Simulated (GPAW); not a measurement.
## C K ELNES/XANES of Fe2C (Pnnm) from DFT

What does one-electron theory with a core hole give for the C K edge of Fe2C (Pnnm)?

Calculated with GPAW 26.7.0; X-ray absorption from dipole matrix elements to empty bands, plane-wave PAW LDA.

## 1. Starting point

Symmetry: Pnnm, No. 58, orthorhombic system. The conventional cell has a = 4.271 Å, b = 4.722 Å, c = 2.835 Å, α = 90.00°, β = 90.00°, γ = 90.00°. Fe has 3 C at 1.92 to 1.94 Å nearest. Nearest to C lie 6 Fe at 1.92 to 1.94 Å. Farther neighbours are not listed.

As a file:

```xyz
6
Lattice="4.2710 0.0000 0.0000 0.0000 4.7220 0.0000 0.0000 0.0000 2.8350" Properties=species:S:1:pos:R:3 pbc="T T T"
Fe    3.2159    3.9724    1.4175
Fe    1.0551    0.7496    1.4175
Fe    3.1906    1.6114    0.0000
Fe    1.0804    3.1106    0.0000
C     2.1355    2.3610    1.4175
C     0.0000    0.0000    0.0000
```

## 2. The field without a hole

A plain self-consistent run shows whether there is a gap and which moments survive; both decide the set-up of the core-hole run.

Input file scf.py:

```python
import numpy as np
from ase import Atoms
from ase.parallel import parprint, paropen
from gpaw import GPAW, PW, FermiDirac, Mixer, MixerDif, setup_paths
from gpaw.test import gen
setup_paths.insert(0, '.')
gen('C', name='nch1s', xcname='LDA', corehole=(1, 0, 0), write_xml=True)
from gpaw.mpi import world
world.barrier()

atoms = Atoms('Fe4C2',
    cell=[[4.271, 0, 0],
     [0, 4.722, 0],
     [0, 0, 2.835]],
    scaled_positions=[[0.752951, 0.841252, 0.5],
     [0.247049, 0.158748, 0.5],
     [0.747049, 0.341252, 0],
     [0.252951, 0.658748, 0],
     [0.5, 0.5, 0.5],
     [0, 0, 0]],
    magmoms=[4.0, 4.0, 4.0, 4.0, 0.0, 0.0],
    pbc=True)
atoms.calc = calc = GPAW(legacy_gpaw=True, mode=PW(430), xc='LDA', setups={4: 'nch1s'},
    kpts={'size': (6, 5, 9), 'gamma': True}, occupations=FermiDirac(0.05),
    charge=0, mixer=MixerDif(0.05, 8, 50), maxiter=150,
    convergence={'density': 0.0001}, txt='scf.txt')
energy = atoms.get_potential_energy() + calc.get_reference_energy()
ef = calc.get_fermi_level()
out = dict(energy=energy, fermi=ef, forces=atoms.get_forces().tolist(), magmoms=atoms.get_magnetic_moments().tolist())
parprint(f'all-electron energy {energy:.4f} eV, Fermi level {ef:.4f} eV')
ev = np.array([[calc.get_eigenvalues(k, s) for k in range(len(calc.get_ibz_k_points()))] for s in range(calc.get_number_of_spins())])
out['homo'], out['lumo'], out['counts'] = ev[ev < ef].max(), ev[ev > ef].min(), sorted(set((ev < ef).sum((0, 2)).tolist()))
out['filled'] = (ev[:, 0] < ef).sum(1).tolist()
import json
with paropen('out.json', 'w') as f:
    json.dump(out, f)
```

Run with:

```console
OMP_NUM_THREADS=1 mpirun -n 4 gpaw python scf.py
```

Numbers of over 12 decimals in the logs are rounded to 6 here.

What it wrote:

```text
Input parameters:
  convergence: {density: 0.0001}
  kpts: {gamma: True,
         size: (6, 5, 9)}
  maxiter: 150
  mixer: {backend: pulay,
          beta: 0.05,
          method: difference,
          nmaxold: 8,
          weight: 50}
  mode: {ecut: 430.0,
         name: pw}
  occupations: {fixmagmom: False,
                name: fermi-dirac,
                width: 0.05}
  setups: {4: nch1s}

Initialize ...

[... PAW data sets ...]

Reference energy: -140269.362567  # eV

Spin-polarized calculation.
Initial magnetic moment: 16.000000

[... convergence settings ...]
Symmetries present (total): 4
  [... symmetry matrices ...]

270 k-points: 6 x 5 x 9 Monkhorst-Pack grid + [1/12,0.000000,0.000000]
80 k-points in the irreducible part of the Brillouin zone
       k-points in crystal coordinates                weights
   0:     0.00000000    0.00000000    0.00000000          1/270
   1:     0.00000000    0.00000000    0.11111111          2/270
   2:     0.00000000    0.00000000    0.22222222          2/270
   3:     0.00000000    0.00000000    0.33333333          2/270
   4:     0.00000000    0.00000000    0.44444444          2/270
   5:     0.00000000    0.20000000    0.00000000          2/270
   6:     0.00000000    0.20000000    0.11111111          4/270
   7:     0.00000000    0.20000000    0.22222222          4/270
   8:     0.00000000    0.20000000    0.33333333          4/270
   9:     0.00000000    0.20000000    0.44444444          4/270
          ...
  79:     0.50000000    0.40000000    0.44444444          4/270

Wave functions: Plane wave expansion
  Cutoff energy: 430.000 eV
  Number of coefficients (min, max): 1142, 1178
  Pulay-stress correction: 0.000000 eV/Ang^3 (de/decut=0.000000)
  Using FFTW library
  Wavefunction extrapolation:
    Improved wavefunction reuse through dual PAW basis

Occupation numbers: Fermi-Dirac:
  width: 0.0500  # eV

Eigensolver
   Davidson(niter=2)

Densities:
  Coarse grid: 21*24*14 grid
  Fine grid: 42*48*28 grid
  Total Charge: 0.000000

Density mixing:
  Method: difference
  Backend: pulay
  Linear mixing parameter: 0.05
  old densities: 8
  Width of damping distribution: 1.1
  Damping of long wavelength oscillations: 50

[... Hamiltonian set-up ...]
Number of atoms: 6
Number of atomic orbitals: 44
Number of bands in calculation: 38
Number of valence electrons: 40
Bands to converge: occupied

... initialized

Initializing position-dependent things.

Density initialized from atomic densities
Creating initial wave functions:
  38 bands from LCAO basis set

Positions:
   0 Fe     3.215854    3.972392    1.417500    ( 0.0000,  0.0000,  4.0000)
   1 Fe     1.055146    0.749608    1.417500    ( 0.0000,  0.0000,  4.0000)
   2 Fe     3.190646    1.611392    0.000000    ( 0.0000,  0.0000,  4.0000)
   3 Fe     1.080354    3.110608    0.000000    ( 0.0000,  0.0000,  4.0000)
   4 C      2.135500    2.361000    1.417500    ( 0.0000,  0.0000,  0.0000)
   5 C      0.000000    0.000000    0.000000    ( 0.0000,  0.0000,  0.0000)

Unit cell:
           periodic     x           y           z      points  spacing
  1. axis:    yes    4.271000    0.000000    0.000000    21     0.2034
  2. axis:    yes    0.000000    4.722000    0.000000    24     0.1968
  3. axis:    yes    0.000000    0.000000    2.835000    14     0.2025

  Lengths:   4.271000   4.722000   2.835000
  Angles:   90.000000  90.000000  90.000000

Effective grid spacing dv^(1/3) = 0.2009

iter:   1   -59.600948                   +16.0210
iter:   2   -60.911557   -0.54  -1.12    +11.3691
iter:   3   -60.549425   -1.55  -1.21    +6.8053
iter:   4   -60.573695   -2.25  -1.46    +6.7358
iter:   5   -60.714722   -1.90  -1.46    +6.5265
iter:   6   -60.746451   -1.15  -1.47    +6.5147
iter:   7   -60.757045   -1.94  -1.79    +6.3912
iter:   8   -60.783660   -2.11  -1.79    +6.2372
iter:   9   -60.606115   -1.78  -1.76    +6.2116
iter:  10   -60.615229   -2.98  -2.59    +6.2235
iter:  11   -60.619042c  -3.52  -2.34    +6.2358
iter:  12   -60.609126c  -2.38  -2.28    +6.2226
iter:  13   -60.609843c  -2.80  -3.03    +6.2185
iter:  14   -60.610562c  -2.98  -2.97    +6.1964
iter:  15   -60.611179c  -3.11  -2.95    +6.1752
iter:  16   -60.610060c  -3.68  -2.88    +6.1579
iter:  17   -60.609208c  -4.17  -3.12    +6.1587
[...]
iter:  25   -60.609092c  -5.56  -3.80    +6.1501
iter:  26   -60.609085c  -4.91  -3.91    +6.1499
iter:  27   -60.609080c  -5.80  -3.99    +6.1499
iter:  28   -60.609083c  -6.23  -4.22c   +6.1498
iter:  29   -60.609079c  -6.44  -4.27c   +6.1498
iter:  30   -60.609079c  -6.14  -4.62c   +6.1499
iter:  31   -60.609079c  -6.92  -4.60c   +6.1499
iter:  32   -60.609079c  -6.95  -5.22c   +6.1499
iter:  33   -60.609079c  -7.39  -5.21c   +6.1499
iter:  34   -60.609079c  -7.66c -5.51c   +6.1499

Converged after 34 iterations.

Dipole moment: (-0.000000, 0.000000, -0.000000) |e|*Ang

Total magnetic moment: (0.000000, 0.000000, 6.149925)
Local magnetic moments:
   0 Fe ( 0.000000,  0.000000,  1.586689)
   1 Fe ( 0.000000,  0.000000,  1.586689)
   2 Fe ( 0.000000,  0.000000,  1.586634)
   3 Fe ( 0.000000,  0.000000,  1.586634)
   4 C  ( 0.000000,  0.000000, -0.060178)
   5 C  ( 0.000000,  0.000000, -0.060181)

Energy contributions relative to reference atoms: (reference = -140269.362567)

Kinetic:        +32.289173
Potential:      -29.705497
External:        +0.000000
XC:             -63.876455
Entropy (-ST):   -0.042541
Local:           +0.704970
SIC:             +0.000000
--------------------------
Free energy:    -60.630349
Extrapolated:   -60.609079

Spin contamination: 0.302425 electrons
Showing only first 2 kpts
                      Up                     Down
 Kpt  Band  Eigenvalues  Occupancy  Eigenvalues  Occupancy
  0    18      8.95290    1.00000     10.34874    0.38360
  0    19      9.47725    1.00000     11.04946    0.00000
  0    20      9.51868    1.00000     11.14720    0.00000
  0    21      9.59177    1.00000     11.22605    0.00000

  1    18      9.06754    1.00000     10.51546    0.02169
  1    19      9.40579    1.00000     10.93857    0.00000
  1    20      9.44332    1.00000     11.08886    0.00000
  1    21      9.61223    1.00000     11.25879    0.00000

Fermi level: 10.32502

No gap
No difference between direct/indirect transitions

Forces in eV/Ang:
  0 Fe    0.10889    0.09823    0.00000
  1 Fe   -0.10889   -0.09823    0.00000
  2 Fe   -0.10868    0.09817    0.00000
  3 Fe    0.10868   -0.09817    0.00000
  4 C     0.00000    0.00000    0.00000
  5 C     0.00000    0.00000    0.00000
Scalar-relativistic atomic LDA calculation for C (Carbon, Z=6)
Core hole in 1s state (1s occupation: 2.0)
300 radial gridpoints.
|------------------------------------------------|
|------------------------------------------------|
[... the atom generator's iteration count ...]

Energy contributions:
-------------------------
Kinetic:      +37.233774
XC:            -4.729621
Potential:    -69.944456
-------------------------
Total:        -37.440303

state      eigenvalue         ekin         rmax
-----------------------------------------------
1s^2.0 :    -9.951671    15.733548        0.175
2s^2.0 :    -0.501207     1.649369        1.216
2p^2.0 :    -0.198967     1.233970        1.191
-----------------------------------------------
(units: Bohr and Hartree)

Generating PAW setup
Kinetic energy of the core from tauc = 31.481335
Cutoffs:
rc(s)=1.200
rc(p)=1.200
rc(d)=1.200
rc(vbar)=1.080
rc(comp)=1.200
rc(nct)=1.200

Kinetic energy of the core states: 31.467096
Charge: 0.0
Core electrons: 2.0
Valence electrons: 4.0
Pseudo-core charge: 0.032813
Shape function alpha=6.944
Pseudo-electron charge 4.032078
state    eigenvalue         norm
--------------------------------
2s(2) :    -0.501207     1.045313
*s    :     0.498793
2p(2) :    -0.198967     0.954320
*p    :     0.801033
*d    :     0.000000
--------------------------------

Diagonalizing with gridspacing h=0.050

state   all-electron     PAW
-------------------------------
2s:      -0.501207    -0.501829
2p:      -0.198967    -0.199729
*d:                    0.045938
*f:                    0.074849
-------------------------------
all-electron energy -140329.9716 eV, Fermi level 10.3250 eV
```

Elapsed: 2.4 min, on 4 MPI ranks of Arm Neoverse N1, shared host; peak memory 0.26 GiB.

The mesh shows no gap, so the system is treated as a metal and the core electron is put at the Fermi level (neutral cell).

Site moments (μB): 1.59, 1.59, 1.59, 1.59, -0.06, -0.06.

## 3. Spectrum without a core hole, C atom 5

This cheap baseline ignores the attraction of the hole: it shows the absorber's empty states as they are in the ground state. The data set with a hole of occupation 0 only carries the core orbital.

The absorber has 4 Fe at 1.92 Å and 2 Fe at 1.94 Å (octahedral, site symmetry 2/m).

Input file xas.py:

```python
import numpy as np
from ase import Atoms
from ase.parallel import parprint, paropen
from gpaw import GPAW, PW, FermiDirac, Mixer, MixerDif, setup_paths
from gpaw.test import gen
setup_paths.insert(0, '.')
gen('C', name='nch1s', xcname='LDA', corehole=(1, 0, 0), write_xml=True)
from gpaw.mpi import world
world.barrier()

atoms = Atoms('Fe4C2',
    cell=[[4.271, 0, 0],
     [0, 4.722, 0],
     [0, 0, 2.835]],
    scaled_positions=[[0.752951, 0.841252, 0.5],
     [0.247049, 0.158748, 0.5],
     [0.747049, 0.341252, 0],
     [0.252951, 0.658748, 0],
     [0.5, 0.5, 0.5],
     [0, 0, 0]],
    magmoms=[4.0, 4.0, 4.0, 4.0, 0.0, 0.0],
    pbc=True)
atoms.calc = calc = GPAW(legacy_gpaw=True, mode=PW(430), xc='LDA', setups={4: 'nch1s'},
    kpts={'size': (8, 7, 12), 'gamma': True}, occupations=FermiDirac(0.1),
    charge=0, mixer=MixerDif(0.05, 8, 50), maxiter=150,
    convergence={'density': 0.0001}, txt='scf.txt')
energy = atoms.get_potential_energy() + calc.get_reference_energy()
ef = calc.get_fermi_level()
out = dict(energy=energy, fermi=ef, forces=atoms.get_forces().tolist(), magmoms=atoms.get_magnetic_moments().tolist())
parprint(f'all-electron energy {energy:.4f} eV, Fermi level {ef:.4f} eV')
ev = np.array([[calc.get_eigenvalues(k, s) for k in range(len(calc.get_ibz_k_points()))] for s in range(calc.get_number_of_spins())])
out['homo'], out['lumo'], out['counts'] = ev[ev < ef].max(), ev[ev > ef].min(), sorted(set((ev < ef).sum((0, 2)).tolist()))
out['filled'] = (ev[:, 0] < ef).sum(1).tolist()

from ase.units import Ha
from gpaw.xas import dipole_matrix_elements
nb = int(calc.get_number_of_electrons() / 2) + 57
top = nb
nscf = calc.fixed_density(kpts={'size': (5, 4, 7), 'gamma': True},
    convergence={'eigenstates': 1.0}, txt='nscf.txt')
nscf.diagonalize_full_hamiltonian(nbands=nb)
cell = atoms.cell.array
ops = [cell.T @ U.T @ np.linalg.inv(cell.T) for U in nscf.wfs.kd.symmetry.op_scc]
E = np.arange(-25, 34, 0.1)
fwhm = np.interp(E, [4, 25], [0.9, 3.5])
Y, X, zero, highest = 0, 0, 1e9, 1e9
for spin in range(nscf.get_number_of_spins()):
    wfs = nscf.wfs
    A = dipole_matrix_elements(wfs.setups[4])
    eps = np.zeros((wfs.kd.nibzkpts, nb))
    d = np.zeros((3, A.shape[1], wfs.kd.nibzkpts, nb), complex)
    for kpt in wfs.kpt_u:
        if kpt.s == spin and 4 in kpt.P_ani:
            eps[kpt.k] = kpt.eps_n * Ha
            d[:, :, kpt.k] = (kpt.weight * wfs.nspins / 2) ** 0.5 * np.inner(A, kpt.P_ani[4])
    world.sum(eps)
    world.sum(d)
    T = np.einsum('amkn,bmkn->abkn', d, d.conj()).real
    T = sum(np.einsum('ai,ijkn,bj->abkn', R, T, R) for R in ops) / len(ops)
    empty = eps > ef
    zero, highest = min(zero, eps[empty].min()), min(highest, eps[:, top - 1].min())
    lines = [(eps, T, empty)] if spin == 0 else lines + [(eps, T, empty)]
for eps, T, empty in lines:
    f = np.einsum('aakn->akn', T).reshape(3, -1)
    x = eps.ravel() - zero
    w = np.interp(x, E, fwhm) / 2.35482
    g = np.exp(-0.5 * ((E[:, None] - x) / w) ** 2) / (w * (2 * np.pi) ** 0.5)
    Y = Y + (f * empty.ravel()) @ g.T
    X = X + (f * ~empty.ravel()) @ g.T
out.update(E=E.round(2).tolist(), xas=Y.tolist(), xes=X.tolist(), zero=zero, valid=highest - zero, nk=len(eps), nb=nb)
for i in range(0, len(E), 10):
    parprint(f'{E[i]:7.2f}', *(f'{v:10.3e}' for v in Y[:, i]))
import json
with paropen('out.json', 'w') as f:
    json.dump(out, f)
```

Run with:

```console
OMP_NUM_THREADS=1 mpirun -n 4 gpaw python xas.py
```

What it wrote:

```text
Input parameters:
  convergence: {density: 0.0001}
  kpts: {gamma: True,
         size: (8, 7, 12)}
  maxiter: 150
  mixer: {backend: pulay,
          beta: 0.05,
          method: difference,
          nmaxold: 8,
          weight: 50}
  mode: {ecut: 430.0,
         name: pw}
  occupations: {fixmagmom: False,
                name: fermi-dirac,
                width: 0.1}
  setups: {4: nch1s}

Initialize ...

[...]
2s:      -0.501207    -0.501829
2p:      -0.198967    -0.199729
*d:                    0.045938
*f:                    0.074849
-------------------------------
all-electron energy -140329.9701 eV, Fermi level 10.3130 eV
 -25.00 2.575e-251 1.359e-251 1.736e-251
 -24.00 1.420e-241 7.467e-242 9.500e-242
 -23.00 4.993e-232 2.615e-232 3.309e-232
 -22.00 1.120e-222 5.835e-223 7.342e-223
[...]
32.00  4.091e-04  2.835e-04  3.453e-04
  33.00  3.576e-04  2.433e-04  3.511e-04
[key lines of the parts left out:]
Converged after 36 iterations.
Dipole moment: (-0.000000, -0.000000, -0.000000) |e|*Ang
Free energy:    -60.696248
Fermi level: 10.31298
```

Run time: 8.6 min. Hardware: 4 MPI ranks; peak memory 0.51 GiB; 35 min of CPU time.

The C K spectrum, C atom 5, no core hole (energy from the lowest empty level; intensity scaled to a mean of 1 over the first 20 eV; polarised curves are means over the symmetry-equivalent atoms):

```tsv
E (eV)	isotropic	ε ∥ x	ε ∥ y	ε ∥ z
-2.0	0.00	0.00	0.00	0.00
-1.5	0.00	0.00	0.00	0.00
-1.0	0.00	0.00	0.00	0.00
-0.5	0.05	0.04	0.05	0.05
0.0	0.25	0.19	0.31	0.25
0.5	0.45	0.37	0.55	0.42
1.0	0.59	0.63	0.68	0.47
1.5	1.16	1.47	1.25	0.77
2.0	1.85	2.30	1.92	1.31
2.5	2.27	2.60	2.38	1.83
3.0	2.42	2.58	2.35	2.35
3.5	2.01	1.65	1.79	2.58
4.0	1.39	0.69	0.95	2.53
4.5	0.89	0.35	0.34	1.97
5.0	0.72	0.53	0.35	1.29
5.5	0.88	1.09	0.82	0.74
6.0	1.20	1.72	1.45	0.43
6.5	1.21	1.75	1.63	0.26
7.0	0.84	1.17	1.19	0.16
7.5	0.47	0.63	0.64	0.15
8.0	0.43	0.53	0.52	0.24
8.5	0.66	0.69	0.86	0.42
9.0	0.94	0.81	1.36	0.66
9.5	1.15	0.82	1.72	0.93
10.0	1.21	0.78	1.73	1.13
10.5	1.16	0.80	1.47	1.19
11.0	1.08	0.95	1.15	1.14
11.5	1.03	1.16	0.88	1.04
12.0	0.97	1.30	0.70	0.93
12.5	0.90	1.26	0.58	0.85
13.0	0.79	1.08	0.50	0.78
13.5	0.69	0.87	0.45	0.74
14.0	0.63	0.72	0.41	0.75
14.5	0.63	0.66	0.42	0.81
15.0	0.67	0.67	0.46	0.88
15.5	0.72	0.72	0.52	0.92
16.0	0.76	0.76	0.59	0.93
16.5	0.80	0.79	0.67	0.94
17.0	0.85	0.81	0.75	1.00
17.5	0.92	0.84	0.81	1.11
18.0	0.99	0.87	0.85	1.24
18.5	1.02	0.89	0.85	1.33
19.0	1.01	0.87	0.84	1.33
19.5	0.96	0.80	0.84	1.25
20.0	0.90	0.69	0.88	1.11
20.5	0.84	0.58	0.96	0.98
21.0	0.80	0.49	1.03	0.89
21.5	0.79	0.45	1.08	0.83
22.0	0.77	0.46	1.07	0.79
22.5	0.74	0.50	1.00	0.73
23.0	0.70	0.56	0.90	0.64
23.5	0.64	0.62	0.78	0.54
24.0	0.59	0.67	0.66	0.45
24.5	0.56	0.71	0.58	0.38
25.0	0.54	0.73	0.53	0.34
25.5	0.53	0.74	0.52	0.33
26.0	0.54	0.74	0.53	0.34
26.5	0.54	0.72	0.55	0.35
27.0	0.55	0.70	0.58	0.36
27.5	0.56	0.68	0.61	0.37
28.0	0.56	0.67	0.63	0.39
28.5	0.57	0.68	0.64	0.40
29.0	0.59	0.70	0.65	0.42
29.5	0.61	0.73	0.64	0.45
30.0	0.62	0.76	0.62	0.47
30.5	0.62	0.77	0.59	0.50
31.0	0.61	0.76	0.55	0.53
31.5	0.60	0.72	0.51	0.55
32.0	0.57	0.68	0.47	0.57
```

Main maxima below 24 eV (height): 2.9 eV (2.44), 6.3 eV (1.26), 9.9 eV (1.21) and 18.6 eV (1.02). A K edge sees empty p states; the first features are C p mixed into the empty d states of the Fe neighbours, and the broad ones above probably into the cations' higher empty bands.

The same matrix elements for filled bands give the C K emission of C atom 5 (ground-state approximation; energy from the lowest empty level, largest value 1):

```tsv
E (eV)	emission
-24.00	0.00
-23.25	0.00
-22.50	0.00
-21.75	0.00
-21.00	0.00
-20.25	0.00
-19.50	0.00
-18.75	0.00
-18.00	0.00
-17.25	0.00
-16.50	0.00
-15.75	0.00
-15.00	0.00
-14.25	0.00
-13.50	0.00
-12.75	0.00
-12.00	0.01
-11.25	0.00
-10.50	0.00
-9.75	0.00
-9.00	0.00
-8.25	0.00
-7.50	0.13
-6.75	0.51
-6.00	0.54
-5.25	0.89
-4.50	0.83
-3.75	0.22
-3.00	0.09
-2.25	0.09
-1.50	0.10
-0.75	0.08
0.00	0.04
0.75	0.00
1.50	0.00
2.25	0.00
3.00	0.00
```

Emission maxima: -4.8 eV (1.00).

## 4. Supercell without a hole, the energy reference

The photon energy needs a difference of total energies, so the cell and mesh of the coming hole run are first run without a hole.

scf.py: that of step 2 with these lines changed.

```diff
@@ -10,16 +10,34 @@
 
-atoms = Atoms('Fe4C2',
-    cell=[[4.271, 0, 0],
-     [0, 4.722, 0],
-     [0, 0, 2.835]],
-    scaled_positions=[[0.752951, 0.841252, 0.5],
-     [0.247049, 0.158748, 0.5],
-     [0.747049, 0.341252, 0],
-     [0.252951, 0.658748, 0],
-     [0.5, 0.5, 0.5],
-     [0, 0, 0]],
-    magmoms=[4.0, 4.0, 4.0, 4.0, 0.0, 0.0],
+atoms = Atoms('Fe16C8',
+    cell=[[-4.271, 4.722, 0],
+     [-4.271, -4.722, 0],
+     [4.271, 0, 5.67]],
+    scaled_positions=[[0.1691505, 0.3278985, 0.25],
+     [0.6691505, 0.8278985, 0.25],
+     [0.4191505, 0.5778985, 0.75],
+     [0.9191505, 0.0778985, 0.75],
+     [0.0808495, 0.9221015, 0.25],
+     [0.5808495, 0.4221015, 0.25],
+     [0.3308495, 0.1721015, 0.75],
+     [0.8308495, 0.6721015, 0.75],
+     [0.7971015, 0.4558495, 0],
+     [0.2971015, 0.9558495, 0],
+     [0.0471015, 0.7058495, 0.5],
+     [0.5471015, 0.2058495, 0.5],
+     [0.2028985, 0.5441505, 0],
+     [0.7028985, 0.0441505, 0],
+     [0.4528985, 0.7941505, 0.5],
+     [0.9528985, 0.2941505, 0.5],
+     [0.125, 0.625, 0.25],
+     [0.625, 0.125, 0.25],
+     [0.375, 0.875, 0.75],
+     [0.875, 0.375, 0.75],
+     [0, 0, 0],
+     [0.5, 0.5, 0],
+     [0.25, 0.25, 0.5],
+     [0.75, 0.75, 0.5]],
+    magmoms=[4.0, 4.0, 4.0, 4.0, 4.0, 4.0, 4.0, 4.0, 4.0, 4.0, 4.0, 4.0, 4.0, 4.0, 4.0, 4.0, 0.0, 0.0, 0.0, 0.0, 0.0, 0.0, 0.0, 0.0],
     pbc=True)
-atoms.calc = calc = GPAW(legacy_gpaw=True, mode=PW(430), xc='LDA', setups={4: 'nch1s'},
-    kpts={'size': (6, 5, 9), 'gamma': True}, occupations=FermiDirac(0.05),
+atoms.calc = calc = GPAW(legacy_gpaw=True, mode=PW(430), xc='LDA', setups={16: 'nch1s'},
+    kpts={'size': (3, 3, 3), 'gamma': True}, occupations=FermiDirac(0.1),
     charge=0, mixer=MixerDif(0.05, 8, 50), maxiter=150,
```

Run with:

```console
OMP_NUM_THREADS=1 mpirun -n 4 gpaw python scf.py
```

What it wrote:

```text
Input parameters:
  convergence: {density: 0.0001}
  kpts: {gamma: True,
         size: (3, 3, 3)}
  maxiter: 150
  mixer: {backend: pulay,
          beta: 0.05,
          method: difference,
          nmaxold: 8,
          weight: 50}
  mode: {ecut: 430.0,
         name: pw}
  occupations: {fixmagmom: False,
                name: fermi-dirac,
                width: 0.1}
  setups: {16: nch1s}

Initialize ...

[...]
warnings.warn('Using symmetrized grid: ({},{},{}).\n'.format(*N_c))
<dir> UserWarning: Using symmetrized grid: (35,35,35).

  warnings.warn('Using symmetrized grid: ({},{},{}).\n'.format(*N_c))
<dir> UserWarning: Initial realspace grid (32,32,35) inconsistent with symmetries.
  warnings.warn(
<dir> UserWarning: Using symmetrized grid: (35,35,35).

  warnings.warn('Using symmetrized grid: ({},{},{}).\n'.format(*N_c))
all-electron energy -561319.7835 eV, Fermi level 10.3145 eV
[key lines of the parts left out:]
Converged after 31 iterations.
Dipole moment: (-0.000000, 0.000000, -0.000000) |e|*Ang
Free energy:   -242.723350
Fermi level: 10.31454
```

It took 10 min on 4 MPI ranks; peak memory 0.51 GiB; 40 min of CPU time.

Reference energy: -561319.784 eV with the cores included.

(Continued in part 2 of 3.)

[Banner, clock and machine lines of the logs are left out without a mark of their own.]

[Logs are printed without paths, hosts, clocks, repeated set-up lines and the standing remarks that a program may print on its own settings, such as how far it seeks lower states.]

[Hosts, paths, dates, database ids (printed as entryN), source tags and the programs' standing remarks are cut or masked in the printed files.]

[Lists of maxima count a maximum above −3 eV only where it reaches 4 % of the highest in the window and stands out from its surroundings by 2 % of it (1.5 % where it reaches 55 %); shoulders and weaker maxima are passed over, and of the rest the first, up to two pre-edge ones and the few strongest are named.]
